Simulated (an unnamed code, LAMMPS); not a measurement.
# Glassy 62SiO2-21K2O-18CaO (mol %) (110 atoms): a short ab initio trajectory, part 3 of 3

Wanted: a short trajectory of glassy 62SiO2-21K2O-18CaO (mol %) (110 atoms) with its pair distributions.

unnamed code; Kohn-Sham DFT, RPBE, PAW (set soft_2), plane waves.

The cell: 24 Si, 16 K, 7 Ca and 63 O. The quench rate of 10 K/ps is orders of magnitude faster than experiment. The network of bonds at the start is that of the classical potential that made the cell. Sampling is at Γ alone, for a cell whose shortest periodic width is 12 Å.

So far, density (g/cm³): step 4 (structure statistics late in the run) 2.53.

### Step 5. Single point at the last frame (continued)

Electrostatic potential energy in the ac plane at fractional y = 0.284, with atoms of Si and K and Ca and O within 0.2 Å of it. With pseudopotentials it is smooth inside the atoms' cores, unlike the true potential.

Ten even steps from '0' (-43 eV) to '9' (11 eV), each cell a mean:
```
5688410268999999999999998312799998
9997200048999999999999999744579999
9998521368999999999999998500048999
9999877789999988778999998500048999
9999999999999986457899988754579999
9999999999999986457899999988899999
9999999999999988778999999999999999
9999999999999999999999999987678999
9999999999999999999999999862115899
9999999999999999999999999851003799
9999999999999999999999999874236899
9999999999889999999999999988888999
9999999994126766789999999999999999
9999888995225201378999999999999999
9998656789875000168998888899999999
9987412589987312578998877889999999
9987534688998753589998888899999999
8888777889999710169999999999999999
6688889999999842379999985589999987
1258899999999853468999985589999862
0158999999987510037899988899999861
4578999999633510036688766899999986
1379998999744765575468766668999995
0159876789999988898899886202799983
```
Columns run along a (11.9 Å; values clipped at the 3rd and 97th percentile), rows up along c (11.9 Å). Atoms in or near the plane, at fractional coordinates: Si at (0.43, 0.39), Si at (0.80, 0.86), Si at (0.46, 0.12), K at (0.84, 0.60), Ca at (0.18, 0.93), O at (0.45, 0.26), O at (0.77, 0.99), O at (0.01, 0.02).

Valence density in the ac plane at fractional y = 0.284, with atoms of Si and K and Ca and O within 0.2 Å of it. It is the smooth field of the valence electrons, not physical close to the nuclei.

Values in e/Å³, 13 rows by 16 columns, each cell a mean:
```
1.1 0.5 3.8 3.3 0.2 0.0 0.0 0.0 0.1 0.1 0.1 0.8 3.1 0.8 0.1 0.4
0.0 0.2 1.7 1.5 0.1 0.0 0.1 0.1 0.1 0.1 0.1 0.3 0.3 0.2 0.1 0.0
0.1 0.4 0.2 0.0 0.0 0.1 0.2 0.6 0.4 0.1 0.4 0.6 0.3 0.4 0.2 0.0
0.1 0.4 0.2 0.0 0.0 0.1 0.1 0.3 0.3 0.1 0.1 0.1 0.1 0.2 0.1 0.0
0.0 0.0 0.0 0.0 0.1 0.0 0.0 0.0 0.1 0.1 0.0 0.0 0.9 2.6 0.9 0.0
0.0 0.0 0.0 0.0 0.1 0.1 0.0 0.0 0.0 0.0 0.0 0.0 1.1 2.9 1.1 0.0
0.1 0.1 0.0 0.1 1.6 1.9 0.3 0.2 0.2 0.1 0.1 0.1 0.1 0.2 0.1 0.1
0.1 0.1 0.3 0.3 1.7 2.2 0.4 0.3 0.4 0.1 0.1 0.2 0.1 0.0 0.0 0.1
0.1 0.3 2.0 0.9 0.1 0.2 0.5 0.9 0.2 0.0 0.1 0.2 0.1 0.0 0.0 0.0
0.3 0.2 0.6 0.3 0.0 0.1 1.9 5.1 0.7 0.0 0.2 0.7 0.4 0.0 0.0 0.2
0.3 0.3 0.6 0.2 0.1 0.2 0.6 1.2 0.3 0.1 0.3 1.8 0.9 0.1 0.1 0.3
0.8 0.3 0.1 0.1 0.5 2.2 0.9 0.2 0.9 0.8 0.3 0.4 0.3 0.1 0.1 0.4
5.0 0.8 0.3 0.2 0.3 1.2 0.5 0.2 0.9 1.1 0.3 1.0 3.3 0.7 0.1 1.7
```
Columns run along a (11.9 Å), rows up along c (11.9 Å). Atoms in or near the plane, at fractional coordinates: Si at (0.43, 0.39), Si at (0.80, 0.86), Si at (0.46, 0.12), K at (0.84, 0.60), Ca at (0.18, 0.93), O at (0.45, 0.26), O at (0.77, 0.99), O at (0.01, 0.02).

Mean intrinsic-atomic-orbital charges: Ca +1.77, K +0.86, O -1.03, Si +1.62 e.

The surroundings of O54, which has 6 bonded neighbours where the commonest count for O is 4, nearest first, numbered as they follow in the input and with coordinates relative to it.

```csv
atom,x,y,z,distance (Å),bonds,intrinsic-atomic-orbital charge (e),Fx,Fy,Fz (eV/Å)
O54,0.00,0.00,0.00,0.00,6,-1.11,0.24,-2.65,-0.03
Si11,0.03,-1.65,-0.35,1.69,4,1.60,1.56,1.92,0.65
K37,-1.42,0.82,-1.91,2.52,9,0.87,-0.32,0.36,-0.42
O79,0.19,-1.76,-1.98,2.66,5,-0.94,-0.28,0.00,-1.86
K29,-2.33,-0.38,1.42,2.75,6,0.86,-0.35,0.04,0.43
K25,-0.71,2.46,1.05,2.77,6,0.86,0.28,-0.38,-0.32
O71,-1.32,-2.51,0.08,2.84,4,-0.94,-0.72,0.40,0.15
O59,1.17,-2.68,0.25,2.93,3,-0.92,-0.32,0.34,-0.04
K31,2.73,1.24,0.70,3.08,7,0.86,0.43,-0.21,0.03
K35,2.11,0.29,-2.35,3.17,7,0.87,0.19,0.58,0.25
O81,-0.86,0.80,3.35,3.55,5,-1.11,0.67,0.33,-0.88
O82,1.45,-0.98,3.18,3.63,4,-0.93,-0.18,-0.48,-0.87
Si5,0.69,0.47,3.72,3.81,4,1.56,-0.85,-1.93,0.86
O49,0.28,3.41,-1.77,3.85,5,-1.20,-0.68,0.69,0.31
```

The column of bonds counts only the pairs O-Si within 2.16 Å, O-K within 3.58 Å, O-Ca within 2.98 Å; other neighbours, such as metal atoms beside each other in a compound, aren't counted, and periodic images can show an atom twice.

### Step 6. Results

```json
{
  "mean temperature, second half": "398.7 K",
  "temperature swing, second half": "27.16 K",
  "mean pressure, second half": "3.156 GPa",
  "free energy per atom": "-806.6833 eV/atom",
  "pressure": "2.483 GPa",
  "r.m.s. force component": "0.8204 eV/Å",
  "gap (highest filled to lowest empty level)": "3.159 eV",
  "wall time of the 2 DFT runs": "33 min"
}
```

Over the second half of 123 fs the temperature averages 399 K, falling from about 413 to 367 K (means over the first and last quarter of that half). The mean temperature of 399 K lies well off the 300 K of the input, so the thermostat hasn't yet brought the run to equilibrium. The count of bonds goes from 237 in the first frame to 251 in the last, by one set of cutoffs: 9 pairs passed out of them and 23 came within. The run spans 0.12 ps, too short for its means to be equilibrium values. With the cutoffs above, 57 % of Ca atoms have 6, 31 % of K atoms have 7, 35 % of O atoms have 4 and all Si atoms have 4 bonded neighbours. 52 % of the oxygens bridge two formers (Si) and 48 % are non-bridging.

Between filled and empty levels lie 3.16 eV (at Γ alone); a semilocal functional tends to put such gaps too low. In a disordered cell it changes from sample to sample, and tail or defect levels can set it.

What to keep in mind: The network of bonds at the start is that of the classical potential that made the cell; in DFT 9 of its 237 bonded pairs passed out of the cutoffs and 23 came within them. The pressure of 2.5 GPa is that of one thermal frame at a volume set beforehand, without the kinetic term.

Wall times in the study that this comes from, which may hold more runs than are used here (K16Ca7Si24O63, 110 atoms), on shared hosts:

| program | run | level | k-mesh | cutoff | hardware | wall time |
| --- | --- | --- | --- | --- | --- | --- |
| unnamed code | dynamics of 123 steps | RPBE | 1×1×1 | 420 eV | 4 threads of Arm Neoverse V1 | 32 min |
| unnamed code | SCF and DOS | RPBE | 1×1×1 | 420 eV | 4 threads of Arm Neoverse V1 | 38 s |

[Logs are printed without paths, hosts, clocks, repeated set-up lines and the standing remarks that a program may print on its own settings, such as how far it seeks lower states.]

[Hosts, paths, dates, database ids (printed as entryN), source tags and the programs' standing remarks are cut or masked in the printed files.]
